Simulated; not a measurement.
# Calculated records

**Simulated STM of Rh(110)-(1x2)-H, top site**

The cell holds 11 atoms: 10 Rh and 1 H. Its edges and angles: a = 7.600 Å, b = 2.687 Å, c = 24.138 Å, α = 90.0°, β = 90.0°, γ = 90.0°. Vacuum lies along c.

```yaml
method: plane-wave DFT, PBEsol, built-in PAW; Tersoff-Hamann images (and 3 further levels or steps)
program: unnamed code
settings_of_one_run: cutoff 600 eV, 8×22×1 k-mesh, Fermi-Dirac occupations, smearing width 0.05 eV, surface Rh(110)-(1x2)-H, top site, biases (-0.1, -0.5, -1, 0.1, 0.5, 1) V, heights (3, 4.5) Å
cost: 6 runs, 15 min in all on 4 threads of Arm Neoverse V2, shared host (the runs of this entry)
notes: The program’s warnings: xc potential rough in thin density. Windows of 0.1 eV or less hold few states of the mesh, so their images are sensitive to sampling. The in-plane cell was held at the value typed in, not relaxed. Spin-orbit coupling is left out, which matters for the bands of elements this heavy.
work_function: 5.31 eV
filled_states_sample_bias_minus_0p1_v_setpoint_the_mean_density_at_3_a: corrugation 0.51 Å, highest over H
filled_states_sample_bias_minus_0p1_v_setpoint_the_mean_density_at_4p5_a: corrugation 0.32 Å, highest over H
filled_states_sample_bias_minus_0p5_v_setpoint_the_mean_density_at_3_a: corrugation 0.55 Å, highest over H
filled_states_sample_bias_minus_0p5_v_setpoint_the_mean_density_at_4p5_a: corrugation 0.39 Å, highest over H
filled_states_sample_bias_minus_1_v_setpoint_the_mean_density_at_3_a: corrugation 0.49 Å, highest over H
filled_states_sample_bias_minus_1_v_setpoint_the_mean_density_at_4p5_a: corrugation 0.33 Å, highest over H
empty_states_sample_bias_plus_0p1_v_setpoint_the_mean_density_at_3_a: corrugation 0.73 Å, highest over H
empty_states_sample_bias_plus_0p1_v_setpoint_the_mean_density_at_4p5_a: corrugation 0.57 Å, highest over H
empty_states_sample_bias_plus_0p5_v_setpoint_the_mean_density_at_3_a: corrugation 0.43 Å, highest over H
empty_states_sample_bias_plus_0p5_v_setpoint_the_mean_density_at_4p5_a: corrugation 0.30 Å, highest over H
empty_states_sample_bias_plus_1_v_setpoint_the_mean_density_at_3_a: corrugation 0.29 Å, highest over H
empty_states_sample_bias_plus_1_v_setpoint_the_mean_density_at_4p5_a: corrugation 0.13 Å, highest over H
```

The bright spots lie over H in the filled states and over H in the empty states, with corrugations from 0.13 to 0.73 Å. Between 3 and 5 Å the density falls as exp(−2κz) with κ from 1.20 to 1.39 Å⁻¹, so the current drops by a factor of 11 to 16 per ångström.

[Logs are printed without paths, hosts, clocks, repeated set-up lines and the standing remarks that a program may print on its own settings, such as how far it seeks lower states.]

[Hosts, paths, dates, database ids (printed as entryN), source tags and the programs' standing remarks are cut or masked in the printed files.]
